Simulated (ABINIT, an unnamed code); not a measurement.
# LiBeH3 (Pm-3m): response to strain, field and displacements, part 3 of 3

Aim: elastic and dielectric response of LiBeH3 (Pm-3m).

ABINIT 10.8.3; DFT LDA, scalar-relativistic, plane waves, PseudoDojo norm-conserving pseudopotentials.

So far, mean static dielectric tensor (ions relaxed, fixed cell): step 6 (zone-centre analysis) 93.0.

The structure was built from a prototype and need not be the compound's stable phase.

**7. Finite strains in the unnamed code**

Finite strains of the cell give the same constants by another road.

This step: DFT LDA, scalar-relativistic, plane waves, PseudoDojo norm-conserving pseudopotentials (unnamed code).

Contents of input.yaml:

```yaml
crystal:
  lattice:
    - [3.1211815663, 0.0, 0.0]
    - [0.0, 3.1211815663, 0.0]
    - [0.0, 0.0, 3.1211815663]
  atoms:
    - { symbol: Li, position: [0.0, 0.0, 0.0] }
    - { symbol: Be, position: [0.5, 0.5, 0.5] }
    - { symbol: H, position: [0.5, 0.5, 0.0] }
    - { symbol: H, position: [0.5, 0.0, 0.5] }
    - { symbol: H, position: [0.0, 0.5, 0.5] }
kpoints:
  mp_grid: { grid: [8, 8, 8] }
hamiltonian:
  xc: lda
  pseudopotentials: { kind: nc, accuracy: standard }
scf:
  occupations: { method: fixed }
output:
  forces: true
  stress: true
  eigenvalues: true
basis:
  ecutwfc: 1278.935
elastic:
  mode: relaxed_ion
```

Started as:

```
> dft run input.yaml --threads 4 --pin off --max-ram 8192MiB --backend cpu --events-out ev --progress --plain --runs-dir out
```

Log:

```text
Engine: dft, aarch64-unknown-linux-gnu
Pseudopotentials: kind: nc
Pseudopotential: Li, nc, valence charge 3, recommended cutoff 1006.821291 eV (normal), Li.nc.paw (PseudoDojo's, or run here from an input of PseudoDojo's; its table is named by hamiltonian.pseudopotentials.accuracy)
Pseudopotential: Be, nc, valence charge 4, recommended cutoff 1197.300995 eV (normal), Be.nc.paw (PseudoDojo's, or run here from an input of PseudoDojo's; its table is named by hamiltonian.pseudopotentials.accuracy)
Pseudopotential: H, nc, valence charge 1, recommended cutoff 1006.821291 eV (normal), H.nc.paw (PseudoDojo's, or run here from an input of PseudoDojo's; its table is named by hamiltonian.pseudopotentials.accuracy)
Functional definition: SPW92
  exchange = slater_x
  correlation = pw_c
Crystal: 5 atoms, lattice volume = 30.406 Å³
Basis set: ecut = 1278.935 eV, 3119 PW (Γ)
Bands: 10, of which v1, the nominal top of the filled ones, is band 5 counted from 1 (4 counted from 0)
Symmetry: 48 space group operations
Space group: Pm-3m (ITA 221), of the structure as read, at distance tolerance 3.1e-5 Å
k-points: 35 of 512
Non-local potential: Li, projectors of the file, l = 0: 2, l = 1: 2
Non-local potential: Be, projectors of the file, l = 0: 2, l = 1: 2
Non-local potential: H, projectors of the file, l = 0: 2, l = 1: 1
Initial density: superposition of atomic densities (chi_scale 0.1, normalization cell, long waves kept (reshape's long-wave potential 0.01 eV rms))
Initial wavefunctions: pseudopotential atomic-orbital guess
Functional: x = slater, c = lda
SCF iter   1: F=—  HF=-618.196400 eV  |F-HF|=—  |Δ(HF+E_count)|=         —  Δρ=8.20e-2  dr2=1.53e0  ethr=3.10e-3  ⟨swp⟩=4.4  Hψ=2178  notcnv=0  defer=94
preconditioner: auto → none  [insulator: Δε(μ)=1.664 eV  Ē_g=12.625 eV  n_scr=6 (ndim 8)  ℏωp=16.5 eV  f_vac=0.000  ε∞_Penn≈2.7]
SCF iter   2: F=—  HF=-617.679475 eV  |F-HF|=—  |Δ(HF+E_count)|=   5.17e-1  Δρ=2.95e-2  dr2=1.93e-1  ethr=3.10e-3  ⟨swp⟩=2.4  Hψ=761  notcnv=0  defer=98
SCF iter   3: F=—  HF=-617.606761 eV  |F-HF|=—  |Δ(HF+E_count)|=   7.27e-2  Δρ=1.60e-3  dr2=1.35e-4  ethr=1.93e-3  ⟨swp⟩=2.6  Hψ=489  notcnv=0  defer=99
SCF iter   4: F=—  HF=-617.606812 eV  |F-HF|=—  |Δ(HF+E_count)|=   5.14e-5  Δρ=1.48e-4  dr2=4.43e-6  ethr=1.35e-6  ⟨swp⟩=2.4  Hψ=536  notcnv=0  defer=99
SCF iter   5: F=—  HF=-617.606811 eV  |F-HF|=—  |Δ(HF+E_count)|=   6.04e-7  Δρ=1.15e-5  dr2=3.73e-8  ethr=4.43e-8  ⟨swp⟩=2.3  Hψ=412  notcnv=0  defer=80
SCF iter   6: F=—  HF=-617.606811 eV  |F-HF|=—  |Δ(HF+E_count)|=   4.76e-7  Δρ=1.95e-6  dr2=2.54e-10  ethr=3.73e-10  ⟨swp⟩=2.1  Hψ=448  notcnv=0  defer=39
SCF iter   7: F=—  HF=-617.606811 eV  |F-HF|=—  |Δ(HF+E_count)|=  5.67e-11  Δρ=1.27e-7  dr2=1.87e-12  ethr=2.54e-12  ⟨swp⟩=2.5  Hψ=483  notcnv=0  defer=39
SCF iter   8: F=-617.606811 eV  HF=-617.606811 eV  |F-HF|=0.00e0  |Δ(HF+E_count)|=  1.14e-12  Δρ=6.03e-9  dr2=2.31e-15  ethr=1.00e-12  ⟨swp⟩=10.4  Hψ=1955  notcnv=0
SCF 1 converged in 8 iterations: F = -617.606811 eV  dr2 = 2.31e-15
Crystal: 5 atoms, lattice volume = 30.284 Å³
Symmetry: 16 space group operations
k-points: 75 of 512
Initial density: handed on by an earlier stage of this run
Initial wavefunctions: those handed on with the density
iter 1 solved again at ethr=7.15e-7 eV; its pass at ethr=3.10e-3 eV (dr2=7.15e-5 eV) is discarded
SCF iter   1: F=—  HF=-617.606641 eV  |F-HF|=—  |Δ(HF+E_count)|=         —  Δρ=5.47e-4  dr2=7.43e-5  ethr=7.15e-7  ⟨swp⟩=2.1  Hψ=5006  notcnv=0  defer=196
preconditioner: auto → none  [insulator: Δε(μ)=1.217 eV  Ē_g=12.133 eV  n_scr=6 (ndim 8)  ℏωp=16.5 eV  f_vac=0.000  ε∞_Penn≈2.9]
[...]
SCF 2 converged in 7 iterations: F = -617.606616 eV  dr2 = 2.02e-15
Crystal: 5 atoms, lattice volume = 30.527 Å³
Basis set: ecut = 1278.935 eV, 3159 PW (Γ)
[...]
preconditioner: auto → none  [insulator: Δε(μ)=1.186 eV  Ē_g=12.072 eV  n_scr=6 (ndim 8)  ℏωp=16.5 eV  f_vac=0.000  ε∞_Penn≈2.9]
[...]
SCF 3 converged in 5 iterations: F = -617.606629 eV  dr2 = 1.02e-15
Crystal: 5 atoms, lattice volume = 30.467 Å³
Basis set: ecut = 1278.935 eV, 3143 PW (Γ)
[...]
preconditioner: auto → none  [insulator: Δε(μ)=1.197 eV  Ē_g=12.086 eV  n_scr=6 (ndim 8)  ℏωp=16.5 eV  f_vac=0.000  ε∞_Penn≈2.9]
[...]
SCF 4 converged in 2 iterations: F = -617.606766 eV  dr2 = 4.12e-14
Crystal: 5 atoms, lattice volume = 30.345 Å³
[...]
preconditioner: auto → none  [insulator: Δε(μ)=1.211 eV  Ē_g=12.116 eV  n_scr=6 (ndim 8)  ℏωp=16.5 eV  f_vac=0.000  ε∞_Penn≈2.9]
[...]
SCF 5 converged in 3 iterations: F = -617.606761 eV  dr2 = 2.26e-16
Basis set: ecut = 1278.935 eV, 3135 PW (Γ)
Symmetry: 8 space group operations
k-points: 105 of 512
[...]
preconditioner: auto → none  [insulator: Δε(μ)=1.204 eV  Ē_g=12.100 eV  n_scr=6 (ndim 8)  ℏωp=16.5 eV  f_vac=0.000  ε∞_Penn≈2.9]
[...]
SCF iter   6: F=-617.606717 eV  HF=-617.606717 eV  |F-HF|=2.27e-13  |Δ(HF+E_count)|=  2.27e-13  Δρ=7.66e-9  dr2=5.13e-15  ethr=1.00e-12  ⟨swp⟩=4.0  Hψ=2576  notcnv=0
SCF 6 converged in 6 iterations: F = -617.606717 eV  dr2 = 5.13e-15
iter 1 solved again at ethr=2.07e-12 eV; its pass at ethr=3.10e-3 eV (dr2=2.07e-10 eV) is discarded
SCF iter   1: F=—  HF=-617.606717 eV  |F-HF|=—  |Δ(HF+E_count)|=         —  Δρ=1.49e-6  dr2=2.72e-10  ethr=2.07e-12  ⟨swp⟩=2.6  Hψ=6920  notcnv=0  defer=112
SCF iter   2: F=—  HF=-617.606717 eV  |F-HF|=—  |Δ(HF+E_count)|=  5.13e-11  Δρ=6.85e-7  dr2=5.29e-11  ethr=2.07e-12  ⟨swp⟩=1.0  Hψ=945  notcnv=0  defer=112
SCF iter   3: F=—  HF=-617.606717 eV  |F-HF|=—  |Δ(HF+E_count)|=  2.74e-11  Δρ=5.20e-8  dr2=2.68e-13  ethr=5.29e-13 (applied; sched 1.00e-12)  ⟨swp⟩=1.2  Hψ=1014  notcnv=0  defer=112
SCF iter   4: F=-617.606717 eV  HF=-617.606717 eV  |F-HF|=0.00e0  |Δ(HF+E_count)|=    0.00e0  Δρ=2.97e-9  dr2=1.94e-15  ethr=1.00e-12  ⟨swp⟩=4.3  Hψ=2864  notcnv=0
SCF 7 converged in 4 iterations: F = -617.606717 eV  dr2 = 1.94e-15
SCF iter   1: F=—  HF=-617.606787 eV  |F-HF|=—  |Δ(HF+E_count)|=         —  Δρ=1.16e-7  dr2=1.20e-13  ethr=1.00e-12  ⟨swp⟩=5.2  Hψ=6395  notcnv=0  defer=152
preconditioner: auto → none  [insulator: Δε(μ)=1.206 eV  Ē_g=12.101 eV  n_scr=6 (ndim 8)  ℏωp=16.5 eV  f_vac=0.000  ε∞_Penn≈2.9]
SCF iter   2: F=-617.606787 eV  HF=-617.606787 eV  |F-HF|=3.41e-13  |Δ(HF+E_count)|=  9.09e-13  Δρ=5.81e-8  dr2=2.92e-14  ethr=1.00e-12  ⟨swp⟩=2.8  Hψ=4329  notcnv=0
SCF 8 converged in 2 iterations: F = -617.606787 eV  dr2 = 2.92e-14
SCF iter   1: F=—  HF=-617.606787 eV  |F-HF|=—  |Δ(HF+E_count)|=         —  Δρ=1.16e-7  dr2=1.17e-13  ethr=1.00e-12  ⟨swp⟩=5.5  Hψ=6560  notcnv=0  defer=232
SCF iter   2: F=-617.606787 eV  HF=-617.606787 eV  |F-HF|=1.14e-13  |Δ(HF+E_count)|=  1.14e-13  Δρ=5.80e-8  dr2=2.90e-14  ethr=1.00e-12  ⟨swp⟩=2.9  Hψ=4391  notcnv=0
SCF 9 converged in 2 iterations: F = -617.606787 eV  dr2 = 2.90e-14
SCF converged after 8 iterations
Free energy (F): -617.606811 eV
Harris-Foulkes:  -617.606811 eV  (|F-HF|=0.00e0)
Internal energy: -617.606811 eV  (E = F + TS)
E sigma→0 (E₀):  -617.606811 eV
Fermi energy:    4.702192 eV
--- Per-component energies (eV) ---
  E_band       = -280.417892
  E_kinetic    = 420.450597
  E_local      = -396.298304  (includes V_loc(G=0)·N_el)
  E_nonlocal   = -354.782362
  E_hartree    = 114.249860
  E_xc         = -136.009685
  E_vxc        = -178.287543  (∫ρ·V_xc dr)
  E_ewald      = -265.216916
  E_smearing   = -0.000000  (= −TS)
  E_closure    = 0.000000  (closes the sum)
  Σ components = -617.606811   (vs F -617.606811, Δ=0.00e0)
--- Forces (eV/Å), atoms counted from 1 ---
  atom   1  Li    -0.00000000     0.00000000     0.00000000
  atom   2  Be     0.00000000    -0.00000000    -0.00000000
  atom   3  H     -0.00000000    -0.00000000    -0.00000000
  atom   4  H      0.00000000    -0.00000000     0.00000000
  atom   5  H      0.00000000     0.00000000     0.00000000
  max |Σ_I F_I| component: 7.29e-29 eV/Å
--- Stress (GPa, compression-positive) ---
        0.006361       0.000000      -0.000000
        0.000000       0.006361       0.000000
       -0.000000       0.000000       0.006361
  P = ⅓ Tr σ = 0.0064 GPa (0.064 kbar)
--- Band table (eV; the first three rows and the last of 35) ---
  k-point 0: bands = ["-94.5434", "-41.7696", "-6.7212", "3.8724", "3.8724", "6.7908", "6.7908", "6.7908", "15.0392", "17.9097"]
  k-point 1: bands = ["-94.5434", "-41.7686", "-6.5507", "2.2456", "3.9786", "6.9900", "6.9900", "8.6290", "15.1534", "17.1085"]
  k-point 2: bands = ["-94.5433", "-41.7663", "-6.0451", "0.0249", "4.2539", "7.5609", "7.5609", "11.1958", "15.3845", "15.3845"]
  k-point 34: bands = ["-94.5430", "-41.7514", "-0.7371", "-0.7371", "-0.7371", "5.9094", "6.2920", "6.2920", "6.2920", "14.4568"]
--- Elastic constants: 2 strain directions × 4 members + reference (group order 48) ---
  dense FFT box of the reference and of every strained cell: 40×40×40
  strains applied: 11, 23; error gains: componentwise 1.00 (the most a stress slope's error grows in a printed constant), spectral 1.73 (1 for all six strains in a standard setting)
  C = ∂σ_k/∂η_j (tension-positive GPa; Voigt order 11 22 33 23 13 12):
       124.216     40.398     40.398     -0.000     -0.000     -0.000
        40.398    124.216     40.398     -0.000     -0.000     -0.000
        40.398     40.398    124.216     -0.000     -0.000     -0.000
        -0.000      0.000      0.000     61.508     -0.000     -0.000
         0.000      0.000     -0.000      0.000     61.508      0.000
        -0.000      0.000     -0.000      0.000      0.000     61.508
  reference stress σ⁰ (GPa):     -0.006     -0.006     -0.006     -0.000      0.000     -0.000
  C* (energy form; C + prestress term) asymmetry max|C*_kj − C*_jk| = 1.421e-14 GPa — a small one proves nothing (zero by symmetry where the batch's group is 432, −43m or m−3m); a large one is finite-difference/SCF noise where every solve meets its electron count
  moduli (Voigt/Reuss/Hill, GPa): K = 68.34/68.34/68.34   G = 53.67/51.82/52.74   E = 125.85   ν = 0.193
  mechanically stable: yes (min eigenvalue of sym C = 61.51 GPa)
  strain η (Voigt 11):  stress-route row diagonal C_11 = 124.22 GPa, energy-path curvature d²(F+E_count+ΔE)/dδ²/Ω₀ = 124.21 GPa
    cells at ±δ against ±2δ: C11 124.22 and 124.23 GPa, apart by 0.01 % of the column's largest entry
         δ    σ_11 (GPa)             F (eV)   n_scf  n_hpsi   n_pw
    -4.000e-3      -0.5105        -617.6066156       7   12064   3178   relax 0 steps, max|allowed force component| 1.98e-29 eV/Å
    -2.000e-3      -0.2566        -617.6067609       3    8892   3178   relax 0 steps, max|allowed force component| 1.02e-29 eV/Å
     2.000e-3       0.2402        -617.6067662       2    8658   3184   relax 0 steps, max|allowed force component| 1.01e-29 eV/Å
     4.000e-3       0.4833        -617.6066285       5   10036   3186   relax 0 steps, max|allowed force component| 2.00e-29 eV/Å
  strain η (Voigt 23):  stress-route row diagonal C_44 = 61.51 GPa, energy-path curvature d²(F+E_count+ΔE)/dδ²/Ω₀ = 61.51 GPa
    cells at ±δ against ±2δ: C44 61.51 and 61.51 GPa, apart by 0.00 % of the column's largest entry
         δ    σ_23 (GPa)             F (eV)   n_scf  n_hpsi   n_pw
    -4.000e-3      -0.2460        -617.6067172       6   17959   3178   relax 0 steps, max|allowed force component| 6.15e-29 eV/Å
    -2.000e-3      -0.1230        -617.6067874       2   12225   3178   relax 0 steps, max|allowed force component| 2.02e-29 eV/Å
     2.000e-3       0.1230        -617.6067874       2   11996   3178   relax 0 steps, max|allowed force component| 2.01e-29 eV/Å
     4.000e-3       0.2460        -617.6067172       4   13011   3178   relax 0 steps, max|allowed force component| 3.54e-28 eV/Å
```

Elapsed: 12 s, on 4 threads of Arm Neoverse V1, shared host; peak memory 0.43 GiB.

Read from the output:

```yaml
pressure: 0.006361 GPa
gap_on_the_k_mesh: 1.207 eV
```

The Voigt bulk modulus by finite strains is 68.34 GPa.

**8. The two compared**

The two runs side by side. Further quantities:

```tsv
quantity	ABINIT	unnamed code
C11 (GPa)	122.3	124.2
C12 (GPa)	41.09	40.4
C13 (GPa)	41.09	40.4
C22 (GPa)	122.3	124.2
C23 (GPa)	41.09	40.4
C33 (GPa)	122.3	124.2
C44 (GPa)	61.57	61.51
C55 (GPa)	61.57	61.51
C66 (GPa)	61.57	61.51
```

**9. What came out**

```json
{
 "space group after relaxation": "Pm-3m",
 "volume per atom": "6.08 Å³",
 "highest optical zone-centre mode (no LO-TO term)": "1448 cm⁻¹",
 "lowest optical zone-centre mode": "119.0 cm⁻¹",
 "highest mode moved by the LO-TO term": "1676 cm⁻¹",
 "mean high-frequency dielectric constant": "6.44",
 "largest Born charge in size (third of the trace)": "2.13 e",
 "mean static dielectric constant": "93.0",
 "C11, C33, C44, C12 (relaxed ions)": "122.3, 122.3, 61.57, 41.09 GPa",
 "imaginary optical modes at the zone centre (no q mesh in this session)": "none"
}
```

What this shows: LiBeH3 (Pm-3m) has a bulk modulus of 68.17 GPa (Voigt mean, relaxed ions). With an inversion centre the piezoelectric tensor vanishes by symmetry. At the LDA level the optical modes of LiBeH3 (Pm-3m) at the zone centre (no LO-TO term) run from 119 to 1448 cm⁻¹. Along the directions run, the highest mode that the macroscopic field moves lies at 1676 cm⁻¹. Lattice motion raises the mean dielectric constant from 6.440 to 92.97. Clamped and relaxed constants agree within 0.5 GPa. Strain response and finite strains agree within 1.5 % of the largest constant. These are harmonic frequencies at zero temperature: anharmonic shifts and linewidths and thermal expansion are left out. The structure is a hypothetical one, built on a prototype.

[Host names and launcher messages were left out of these logs when they were recorded.]

[Logs are printed without paths, hosts, clocks, repeated set-up lines and the standing remarks that a program may print on its own settings, such as how far it seeks lower states.]

[Hosts, paths, dates, database ids (printed as entryN), source tags and the programs' standing remarks are cut or masked in the printed files.]
